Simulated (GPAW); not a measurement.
# Work function of 2H-VS2 monolayer at several levels

How far do functional and basis move the work function of 2H-VS2 monolayer?

Main program and level: GPAW 26.7.0; GPAW, PAW setups; layer in a repeated cell with vacuum, relaxation of atoms and in-plane cell, in the first sound run; inputs show where later runs differ.

## (1) The structure

The cell holds 3 atoms: 2 S and 1 V. Its edges and angles: a = 3.170 Å, b = 3.170 Å, c = 21.248 Å, α = 90.0°, β = 90.0°, γ = 120.0°. Vacuum lies along c.

## (2) Relaxing the atoms

Forces are removed first; all later runs use this geometry.

run.py reads:

```python
import json
import numpy as np
from ase import Atoms
from ase.filters import FrechetCellFilter
from ase.optimize import BFGS
from gpaw import GPAW, PW

slab = Atoms(
    ['S', 'V', 'S'],
    positions=[
        [-0.00000, 1.83020, 9.00000],
        [0.00000, 0.00000, 10.62425],
        [-0.00000, 1.83020, 12.24849]],
    cell=[[3.17, 0.0, 0.0], [-1.585, 2.7453, 0.0], [0.0, 0.0, 21.2485]],
    pbc=[True, True, True],
    magmoms=[0.0, 1.0, 0.0])

slab.calc = GPAW(mode=PW(600), xc='PBE', kpts={'size': (12, 12, 1), 'gamma': True},
                 occupations={'name': 'fermi-dirac', 'width': 0.05}, nbands='160%',
                 convergence={'density': 1e-05}, maxiter=200,
                 symmetry={'tolerance': 1e-3}, txt='slab.txt')
result = {}
# The in-plane cell is free; stress needs a cell that repeats along all three vectors
path = []
opt = BFGS(FrechetCellFilter(slab, mask=[1, 1, 0, 0, 0, 1]), maxstep=0.2)
opt.attach(lambda: path.append((slab.get_potential_energy(), slab.positions.tolist(), slab.get_forces().tolist())))
result['relaxed'] = bool(opt.run(fmax=0.02, steps=45))
result['path'] = path
result['cell'] = slab.cell.tolist()
print('in-plane lattice', slab.cell.cellpar().round(4)[[0, 1, 5]])
energy = slab.get_potential_energy()
fermi = slab.calc.get_fermi_level()
v = slab.calc.get_electrostatic_potential().mean((0, 1)) - fermi
n = slab.calc.get_pseudo_density().mean((0, 1))
L = slab.cell[2, 2]
z = np.arange(len(v)) * L / len(v)
low, high = slab.positions[:, 2].min(), slab.positions[:, 2].max()
below, above = np.interp([low - 6.8, high + 6.8], z, v)
slopes = [np.interp(x, z, np.gradient(v, z)) for x in (low - 6.8, high + 6.8)]
eps = np.array([[slab.calc.get_eigenvalues(k, s) for k in range(len(slab.calc.get_ibz_k_points()))]
                for s in range(slab.calc.get_number_of_spins())]) - fermi
top, bottom = eps[eps < 0].max(), eps[eps > 0].min()
dipole = slab.get_dipole_moment()[2]
print(f'energy {energy:.4f} eV, Fermi level {fermi:.4f} eV, dipole {dipole:.5f} e A')
print(f'potential 6.8 A off the faces, from the Fermi level: lower {below:.4f} eV, upper {above:.4f} eV')
print(f'slope of the potential there: lower {slopes[0]:.5f}, upper {slopes[1]:.5f} eV/A')
print(f'nearest levels on the mesh: {top:.4f} and {bottom:.4f} eV')
print('magnetic moment', round(slab.get_magnetic_moment(), 3))
result.update(energy=energy, fermi=fermi, dipole=dipole, below=below, above=above, slopes=slopes, edges=[top, bottom],
              z=z.tolist(), v=v.tolist(), n=n.tolist(), positions=slab.positions.tolist(),
              forces=slab.get_forces(apply_constraint=False).tolist(), moments=slab.get_magnetic_moments().tolist())
json.dump(result, open('result.json', 'w'))
```

Started as:

```sh
$ OMP_NUM_THREADS=1 OPENBLAS_NUM_THREADS=1 python run.py
```

The log of the run:

```text
Step          Energy          fmax
BFGS:    0      -19.090231        1.748369
BFGS:    1      -19.172158        1.431636
BFGS:    2      -19.308593        0.359915
BFGS:    3      -19.315694        0.217897
BFGS:    4      -19.317428        0.186464
BFGS:    5      -19.323461        0.008119
in-plane lattice [  3.1856   3.1856 120.    ]
energy -19.3204 eV, Fermi level -2.5154 eV, dipole -0.00006 e A
potential 6.8 A off the faces, from the Fermi level: lower 5.9489 eV, upper 5.9492 eV
slope of the potential there: lower -0.00005, upper -0.00008 eV/A
nearest levels on the mesh: -0.0330 and 0.0145 eV
magnetic moment 0.955
```

Elapsed: 5.7 min, on 1 thread of AMD EPYC 9R14 (Zen 4), shared host; peak memory 0.54 GiB.

Numbers from this step:

- dipole along the normal: -5.88e-5 e·Å
- levels nearest the Fermi level on the mesh: -0.03304, 0.01452 eV from the Fermi level
- site moments: -0.03551, 0.8677, -0.03551 μB
- sum of the site moments: 0.7966 μB

The electrostatic potential energy of an electron (without an applied field's), less the Fermi level, planar mean by z:

| z (Å) | electrostatic potential energy of an electron (without an applied field's), less the Fermi level, planar mean (eV) |
| --- | --- |
| 0 | 5.95 |
| 1 | 5.95 |
| 2 | 5.95 |
| 3 | 5.95 |
| 4 | 5.95 |
| 5 | 5.95 |
| 6 | 5.95 |
| 7 | 5.88 |
| 8 | 4.49 |
| 9 | -16.5 |
| 10 | -5.64 |
| 11 | -9.61 |
| 12 | -17.1 |
| 13 | 2.76 |
| 14 | 5.81 |
| 15 | 5.94 |
| 16 | 5.95 |
| 17 | 5.95 |
| 18 | 5.95 |
| 19 | 5.95 |
| 20 | 5.95 |
| 21 | 5.95 |

Table of pseudo valence density, planar mean by z:

| z (Å) | pseudo valence density, planar mean (e/Å³) |
| --- | --- |
| 6.0 | 1.6e-4 |
| 6.5 | 7.3e-4 |
| 7.0 | 0.00344 |
| 7.5 | 0.0168 |
| 8.0 | 0.0807 |
| 8.5 | 0.292 |
| 9.0 | 0.391 |
| 9.5 | 0.491 |
| 10.0 | 0.493 |
| 10.5 | 1.54 |
| 11.0 | 0.881 |
| 11.5 | 0.461 |
| 12.0 | 0.430 |
| 12.5 | 0.393 |
| 13.0 | 0.166 |
| 13.5 | 0.0378 |
| 14.0 | 0.00763 |
| 14.5 | 0.00157 |
| 15.0 | 3.3e-4 |
| 15.5 | 7.2e-5 |

Site moment by atom:

| atom | site moment (μB) |
| --- | --- |
| S1 | -0.036 |
| V2 | 0.868 |
| S3 | -0.036 |

The relaxation lowered the energy of the cell by 0.232 eV (energies extrapolated to zero smearing; the optimiser's log prints free energies). The largest force left on a free atom is 0.0081 eV/Å.

## (3) Plane waves, PBE

The work function is the vacuum plateau of the electrostatic potential less the Fermi level; a dipole layer lets the two faces have plateaus of their own.

This step: GPAW, PAW setups; slab in vacuum (GPAW 26.7.0).

The cell differs from the one that the last finished run ended in (c 21.248 → 20.990 Å).

Edit run.py of step 2 so:

```diff
@@ -3,4 +3,2 @@
 from ase import Atoms
-from ase.filters import FrechetCellFilter
-from ase.optimize import BFGS
 from gpaw import GPAW, PW
@@ -10,22 +8,15 @@
     positions=[
-        [-0.00000, 1.83020, 9.00000],
-        [0.00000, 0.00000, 10.62425],
-        [-0.00000, 1.83020, 12.24849]],
-    cell=[[3.17, 0.0, 0.0], [-1.585, 2.7453, 0.0], [0.0, 0.0, 21.2485]],
-    pbc=[True, True, True],
+        [-0.00000, 1.83924, 9.00000],
+        [-0.00000, 0.00000, 10.49481],
+        [-0.00000, 1.83924, 11.98960]],
+    cell=[[3.18565, -0.0, 0.0], [-1.59282, 2.75885, 0.0], [0.0, 0.0, 20.9896]],
+    pbc=[True, True, False],
     magmoms=[0.0, 1.0, 0.0])
 
-slab.calc = GPAW(mode=PW(600), xc='PBE', kpts={'size': (12, 12, 1), 'gamma': True},
+slab.calc = GPAW(mode=PW(400), xc='PBE', kpts={'size': (12, 12, 1), 'gamma': True},
                  occupations={'name': 'fermi-dirac', 'width': 0.05}, nbands='160%',
                  convergence={'density': 1e-05}, maxiter=200,
+                 poissonsolver={'dipolelayer': 'xy'},
                  symmetry={'tolerance': 1e-3}, txt='slab.txt')
 result = {}
-# The in-plane cell is free; stress needs a cell that repeats along all three vectors
-path = []
-opt = BFGS(FrechetCellFilter(slab, mask=[1, 1, 0, 0, 0, 1]), maxstep=0.2)
-opt.attach(lambda: path.append((slab.get_potential_energy(), slab.positions.tolist(), slab.get_forces().tolist())))
-result['relaxed'] = bool(opt.run(fmax=0.02, steps=45))
-result['path'] = path
-result['cell'] = slab.cell.tolist()
-print('in-plane lattice', slab.cell.cellpar().round(4)[[0, 1, 5]])
 energy = slab.get_potential_energy()
```

The log of the run:

```text
energy -19.2808 eV, Fermi level -2.4738 eV, dipole 0.00008 e A
potential 6.8 A off the faces, from the Fermi level: lower 5.9510 eV, upper 5.9500 eV
slope of the potential there: lower 0.00001, upper -0.00001 eV/A
nearest levels on the mesh: -0.0315 and 0.0161 eV
magnetic moment 0.954
```

Wall time 29 s (1 thread); peak memory 0.24 GiB.

Numbers from this step:

```yaml
dipole_along_the_normal: 7.51e-5 e·Å
levels_nearest_the_fermi_level_on_the_mesh: -0.03151, 0.01609 eV from the Fermi level
upper_work_function: 5.950 eV
lower_work_function: 5.951 eV
site_moments: -0.03536, 0.8659, -0.03536 μB
sum_of_the_site_moments: 0.7952 μB
```

Table of electrostatic potential energy of an electron (without an applied field's), less the Fermi level, planar mean by z:

| z (Å) | electrostatic potential energy of an electron (without an applied field's), less the Fermi level, planar mean (eV) |
| --- | --- |
| 0.0 | 5.95 |
| 0.5 | 5.95 |
| 1.0 | 5.95 |
| 1.5 | 5.95 |
| 2.0 | 5.95 |
| 2.5 | 5.95 |
| 3.0 | 5.95 |
| 3.5 | 5.95 |
| 4.0 | 5.95 |
| 4.5 | 5.95 |
| 5.0 | 5.95 |
| 5.5 | 5.95 |
| 6.0 | 5.95 |
| 6.5 | 5.93 |
| 7.0 | 5.86 |
| 7.5 | 5.50 |
| 8.0 | 3.73 |
| 8.5 | -4.05 |
| 9.0 | -18.4 |
| 9.5 | -6.93 |
| 10.0 | -7.42 |
| 10.5 | -14.6 |
| 11.0 | -7.24 |
| 11.5 | -7.14 |
| 12.0 | -18.4 |
| 12.5 | -3.76 |
| 13.0 | 3.80 |
| 13.5 | 5.51 |
| 14.0 | 5.86 |
| 14.5 | 5.93 |
| 15.0 | 5.95 |
| 15.5 | 5.95 |
| 16.0 | 5.95 |
| 16.5 | 5.95 |
| 17.0 | 5.95 |
| 17.5 | 5.95 |
| 18.0 | 5.95 |
| 18.5 | 5.95 |
| 19.0 | 5.95 |
| 19.5 | 5.95 |
| 20.0 | 5.95 |
| 20.5 | 5.95 |

Pseudo valence density, planar mean against z:

| z (Å) | pseudo valence density, planar mean (e/Å³) |
| --- | --- |
| 0.00 | 0 |
| 0.64 | 0 |
| 1.07 | 0 |
| 1.71 | 0 |
| 2.14 | 0 |
| 2.78 | 0 |
| 3.43 | 0 |
| 3.86 | 0 |
| 4.50 | 2.5e-6 |
| 5.14 | 1.7e-5 |
| 5.57 | 6.0e-5 |
| 6.21 | 4.3e-4 |
| 6.64 | 0.00163 |
| 7.28 | 0.0124 |
| 7.92 | 0.0942 |
| 8.35 | 0.282 |
| 9.00 | 0.388 |
| 9.64 | 0.454 |
| 10.07 | 0.739 |
| 10.71 | 1.33 |
| 11.14 | 0.474 |
| 11.78 | 0.468 |
| 12.42 | 0.386 |
| 12.85 | 0.172 |
| 13.49 | 0.0247 |
| 14.14 | 0.00318 |
| 14.56 | 8.4e-4 |
| 15.21 | 1.2e-4 |
| 15.64 | 3.2e-5 |
| 16.28 | 4.7e-6 |
| 16.92 | 0 |
| 17.35 | 0 |
| 17.99 | 0 |
| 18.63 | 0 |
| 19.06 | 0 |
| 19.70 | 0 |
| 20.13 | 0 |
| 20.78 | 0 |

The potential is flat to 9.0e-6 eV/Å where it is read, so the vacuum is wide enough.

## (4) OptPBE vdW: xc = "optPBE-vdW"

The same geometry under optPBE-vdW, to see how far the functional moves the levels against the vacuum (the van der Waals functionals take revPBE setups).

Edit run.py of step 3 so:

```diff
@@ -15,3 +15,3 @@
 
-slab.calc = GPAW(mode=PW(400), xc='PBE', kpts={'size': (12, 12, 1), 'gamma': True},
+slab.calc = GPAW(mode=PW(400), xc='optPBE-vdW', kpts={'size': (12, 12, 1), 'gamma': True},
                  occupations={'name': 'fermi-dirac', 'width': 0.05}, nbands='160%',
```

The log of the run:

```text
energy -38.3430 eV, Fermi level -2.6305 eV, dipole 0.00008 e A
potential 6.8 A off the faces, from the Fermi level: lower 6.1556 eV, upper 6.1546 eV
slope of the potential there: lower 0.00001, upper -0.00001 eV/A
nearest levels on the mesh: -0.0339 and 0.0096 eV
magnetic moment 0.956
```

Run time: 37 s. Hardware: 1 thread; peak memory 0.36 GiB.

This step gave:

```
dipole along the normal                    : 7.54e-5 e·Å
levels nearest the Fermi level on the mesh : -0.03389, 0.009586 eV from the Fermi level
upper work function                        : 6.155 eV
lower work function                        : 6.156 eV
site moments                               : -0.03592, 0.8751, -0.03592 μB
sum of the site moments                    : 0.8032 μB
```

Table of electrostatic potential energy of an electron (without an applied field's), less the Fermi level, planar mean by z:

| z (Å) | electrostatic potential energy of an electron (without an applied field's), less the Fermi level, planar mean (eV) |
| --- | --- |
| 0 | 6.16 |
| 1 | 6.16 |
| 2 | 6.16 |
| 3 | 6.16 |
| 4 | 6.16 |
| 5 | 6.16 |
| 6 | 6.15 |
| 7 | 6.04 |
| 8 | 3.84 |
| 9 | -18.4 |
| 10 | -7.42 |
| 11 | -7.24 |
| 12 | -18.4 |
| 13 | 3.90 |
| 14 | 6.04 |
| 15 | 6.15 |
| 16 | 6.15 |
| 17 | 6.15 |
| 18 | 6.15 |
| 19 | 6.15 |
| 20 | 6.15 |

Table of pseudo valence density, planar mean by z:

| z (Å) | pseudo valence density, planar mean (e/Å³) |
| --- | --- |
| 5.5 | 7.2e-5 |
| 6.0 | 2.9e-4 |
| 6.5 | 0.00130 |
| 7.0 | 0.00569 |
| 7.5 | 0.0257 |
| 8.0 | 0.122 |
| 8.5 | 0.353 |
| 9.0 | 0.389 |
| 9.5 | 0.478 |
| 10.0 | 0.655 |
| 10.5 | 1.70 |
| 11.0 | 0.643 |
| 11.5 | 0.480 |
| 12.0 | 0.388 |
| 12.5 | 0.348 |
| 13.0 | 0.118 |
| 13.5 | 0.0249 |
| 14.0 | 0.00554 |
| 14.5 | 0.00125 |
| 15.0 | 2.9e-4 |
| 15.5 | 7.0e-5 |

Force by atom:

| atom | x (eV/Å) | y (eV/Å) | z (eV/Å) | size |
| --- | --- | --- | --- | --- |
| S1 | 0.000 | 0.000 | -0.271 | 0.271 |
| V2 | 0.000 | 0.000 | 0.000 | 0.000 |
| S3 | 0.000 | 0.000 | 0.271 | 0.271 |

The upper face's work function is 6.155 eV, against 5.950 eV in the first plane-wave PBE run at this geometry.

## (5) Self-consistent run: xc = "RPBE"

The same geometry under RPBE, to see how far the functional moves the levels against the vacuum.

Edit run.py of step 4 so:

```diff
@@ -15,3 +15,3 @@
 
-slab.calc = GPAW(mode=PW(400), xc='optPBE-vdW', kpts={'size': (12, 12, 1), 'gamma': True},
+slab.calc = GPAW(mode=PW(400), xc='RPBE', kpts={'size': (12, 12, 1), 'gamma': True},
                  occupations={'name': 'fermi-dirac', 'width': 0.05}, nbands='160%',
```

The log of the run:

```text
energy -18.1789 eV, Fermi level -2.3638 eV, dipole 0.00007 e A
potential 6.8 A off the faces, from the Fermi level: lower 5.8438 eV, upper 5.8428 eV
slope of the potential there: lower 0.00001, upper -0.00001 eV/A
nearest levels on the mesh: -0.0349 and 0.1005 eV
magnetic moment 0.979
```

It took 27 s on 1 thread; peak memory 0.24 GiB.

This step gave:

```
dipole along the normal                    : 7.49e-5 e·Å
levels nearest the Fermi level on the mesh : -0.03488, 0.1005 eV from the Fermi level
upper work function                        : 5.843 eV
lower work function                        : 5.844 eV
site moments                               : -0.04352, 0.9061, -0.04352 μB
sum of the site moments                    : 0.8191 μB
```

The upper face's work function is 5.843 eV, against 5.950 eV in the first plane-wave PBE run at this geometry.

## (6) Self-consistent run: xc = "LDA"

The same geometry under LDA, to see how far the functional moves the levels against the vacuum.

Edit run.py of step 5 so:

```diff
@@ -15,3 +15,3 @@
 
-slab.calc = GPAW(mode=PW(400), xc='RPBE', kpts={'size': (12, 12, 1), 'gamma': True},
+slab.calc = GPAW(mode=PW(400), xc='LDA', kpts={'size': (12, 12, 1), 'gamma': True},
                  occupations={'name': 'fermi-dirac', 'width': 0.05}, nbands='160%',
```

The log of the run:

```text
energy -21.4854 eV, Fermi level -2.7942 eV, dipole 0.00008 e A
potential 6.8 A off the faces, from the Fermi level: lower 6.2544 eV, upper 6.2534 eV
slope of the potential there: lower 0.00001, upper -0.00001 eV/A
nearest levels on the mesh: -0.0210 and 0.0301 eV
magnetic moment 0.571
```

The job ended after 26 s (1 thread; peak memory 0.23 GiB).

This step gave:

| Item | Value |
| --- | --- |
| dipole along the normal | 7.61e-5 e·Å |
| levels nearest the Fermi level on the mesh | -0.02105, 0.03010 eV from the Fermi level |
| upper work function | 6.253 eV |
| lower work function | 6.254 eV |
| site moments | -0.01189, 0.5002, -0.01189 μB |
| sum of the site moments | 0.4764 μB |

The upper face's work function is 6.253 eV, against 5.950 eV in the first plane-wave PBE run at this geometry.

## (7) Self-consistent run: xc = "revPBE"

The same geometry under revPBE, to see how far the functional moves the levels against the vacuum.

Edit run.py of step 6 so:

```diff
@@ -15,3 +15,3 @@
 
-slab.calc = GPAW(mode=PW(400), xc='LDA', kpts={'size': (12, 12, 1), 'gamma': True},
+slab.calc = GPAW(mode=PW(400), xc='revPBE', kpts={'size': (12, 12, 1), 'gamma': True},
                  occupations={'name': 'fermi-dirac', 'width': 0.05}, nbands='160%',
```

The log of the run:

```text
energy -18.3368 eV, Fermi level -2.3724 eV, dipole 0.00007 e A
potential 6.8 A off the faces, from the Fermi level: lower 5.8443 eV, upper 5.8433 eV
slope of the potential there: lower 0.00001, upper -0.00001 eV/A
nearest levels on the mesh: -0.0204 and 0.0880 eV
magnetic moment 0.973
```

Run time: 27 s. Hardware: 1 thread; peak memory 0.24 GiB.

This step gave:

| Item | Value |
| --- | --- |
| dipole along the normal | 7.50e-5 e·Å |
| levels nearest the Fermi level on the mesh | -0.02036, 0.08795 eV from the Fermi level |
| upper work function | 5.843 eV |
| lower work function | 5.844 eV |
| site moments | -0.04145, 0.8969, -0.04145 μB |
| sum of the site moments | 0.8140 μB |

The upper face's work function is 5.843 eV, against 5.950 eV in the first plane-wave PBE run at this geometry.

## (8) Self-consistent run: xc = "vdW-DF2"

The same geometry under vdW-DF2, to see how far the functional moves the levels against the vacuum (the van der Waals functionals take revPBE setups).

Edit run.py of step 7 so:

```diff
@@ -15,3 +15,3 @@
 
-slab.calc = GPAW(mode=PW(400), xc='revPBE', kpts={'size': (12, 12, 1), 'gamma': True},
+slab.calc = GPAW(mode=PW(400), xc='vdW-DF2', kpts={'size': (12, 12, 1), 'gamma': True},
                  occupations={'name': 'fermi-dirac', 'width': 0.05}, nbands='160%',
```

The log of the run:

```text
energy -116.4849 eV, Fermi level -2.7043 eV, dipole 0.00008 e A
potential 6.8 A off the faces, from the Fermi level: lower 6.2710 eV, upper 6.2700 eV
slope of the potential there: lower 0.00001, upper -0.00001 eV/A
nearest levels on the mesh: -0.0452 and 0.1295 eV
magnetic moment 0.979
```

Run time: 37 s. Hardware: 1 thread; peak memory 0.36 GiB.

Numbers from this step:

```yaml
dipole_along_the_normal: 7.54e-5 e·Å
levels_nearest_the_fermi_level_on_the_mesh: -0.04521, 0.1295 eV from the Fermi level
upper_work_function: 6.270 eV
lower_work_function: 6.271 eV
site_moments: -0.03258, 0.8886, -0.03258 μB
sum_of_the_site_moments: 0.8234 μB
```

The upper face's work function is 6.270 eV, against 5.950 eV in the first plane-wave PBE run at this geometry.

[end of part 1 of 2]

[Logs are printed without paths, hosts, clocks, repeated set-up lines and the standing remarks that a program may print on its own settings, such as how far it seeks lower states.]

[Hosts, paths, dates, database ids (printed as entryN), source tags and the programs' standing remarks are cut or masked in the printed files.]
